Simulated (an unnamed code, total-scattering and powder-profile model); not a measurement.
# Cell from a noisy scan: MgAl2Rh3

Simulated profile: kinematic lines, pseudo-Voigt shape with a Gaussian part from the instrument and a Lorentzian part 0.9λ/(D cos θ) + 4ε tan θ from the sample; no absorption or asymmetry.

Set-up: X-rays of λ = 0.7293 Å; 2° to 50° in steps of 0.003°; instrument width H² = U tan²θ + V tan θ + W with U = 0.00156, V = -3.14e-05, W = 0.000126 deg²; strongest peak 100000 counts, Poisson noise, background 2 % of it at low angle. The phase is pure MgAl2Rh3. The structure is made up (other elements in a known structure type) and was relaxed with DFT (r2SCAN) in that symmetry; it need not be stable. Peaks picked from the smoothed scan:

| 2θ (°) | height | FWHM (°) |
| --- | --- | --- |
| 8.762 | 56.0 | 0.065 |
| 11.281 | 48.8 | 0.066 |
| 14.302 | 31.1 | 0.066 |
| 15.204 | 0.9 | 0.064 |
| 17.575 | 81.5 | 0.066 |
| 18.973 | 45.2 | 0.066 |
| 20.933 | 100.0 | 0.067 |
| 22.674 | 20.4 | 0.067 |
| 23.320 | 8.2 | 0.066 |
| 24.350 | 7.2 | 0.067 |
| 25.975 | 11.0 | 0.068 |
| 28.835 | 39.8 | 0.091 |
| 30.688 | 22.4 | 0.069 |
| 31.973 | 2.9 | 0.069 |
| 32.788 | 15.1 | 0.091 |
| 34.008 | 4.3 | 0.069 |
| 34.299 | 1.9 | 0.062 |
| 35.581 | 8.3 | 0.073 |
| 37.442 | 13.9 | 0.071 |
| 37.710 | 4.7 | 0.060 |
| 38.494 | 19.0 | 0.072 |
| 38.792 | 12.5 | 0.065 |
| 39.557 | 2.6 | 0.071 |
| 40.629 | 2.1 | 0.073 |
| 41.892 | 1.9 | 0.070 |
| 42.619 | 11.2 | 0.091 |
| 43.856 | 2.3 | 0.072 |
| 45.491 | 1.5 | 0.073 |
| 46.302 | 1.5 | 0.062 |
| 46.681 | 3.4 | 0.074 |
| 47.681 | 5.1 | 0.079 |
| 48.269 | 1.5 | 0.072 |
| 49.162 | 9.1 | 0.074 |
| 49.896 | 4.2 | 0.067 |

Picked widths are read at half the prominence, so those of peaks with close neighbours or at the end of the range are artefacts.

**Task.** Index the well-separated peaks and refine the cell.

On hexagonal axes (1/d² = 4(h² + hk + k²)/(3a²) + l²/c²) the peaks free of neighbours at other d are 8.762° = 100, 11.281° = 001, 14.302° = 101, 17.575° = 200, 18.973° = 111, 20.933° = 201, 22.674° = 002, 23.320° = 210, 24.350° = 102, 25.975° = 211, 30.688° = 220, 31.973° = 310, 34.008° = 311, 37.442° = 401, 37.710° = 113, 38.494° = 222, 39.557° = 312, 40.629° = 321. Least squares on the picked positions gives a = 5.5122 Å, c = 3.7100 Å, r.m.s. 0.0006° in 2θ. The other picked peaks are weak, overlap or lie at the end of the range, and are left out of the fit.

The simulation used a = 5.5122 Å, c = 3.7100 Å in P6/mmm, with crystallites of 60 nm; 44 lines above 0.2 % of the strongest lie in the range and 34 maxima were picked. The fitted edges miss the true ones by up to 0.0001 Å.

In the true structure no condition holds for general hkl: the lattice is primitive. The space group sets no further condition on zones or rows. Absences alone leave P3, P-3, P312, P321, P3m1, P31m, P-31m, P-3m1, P6, P-6, P6/m, P622, P6mm, P-6m2, P-62m and P6/mmm; intensities must choose among them.

Cost of the run (unnamed code, cell relaxation, r2SCAN, MgAl2Rh3, 6 atoms, k-mesh 6×6×9, cutoff 500 eV): 60 s of wall time on 4 threads of Arm Neoverse V1, shared host.

[A formula made up here can match a known compound.]
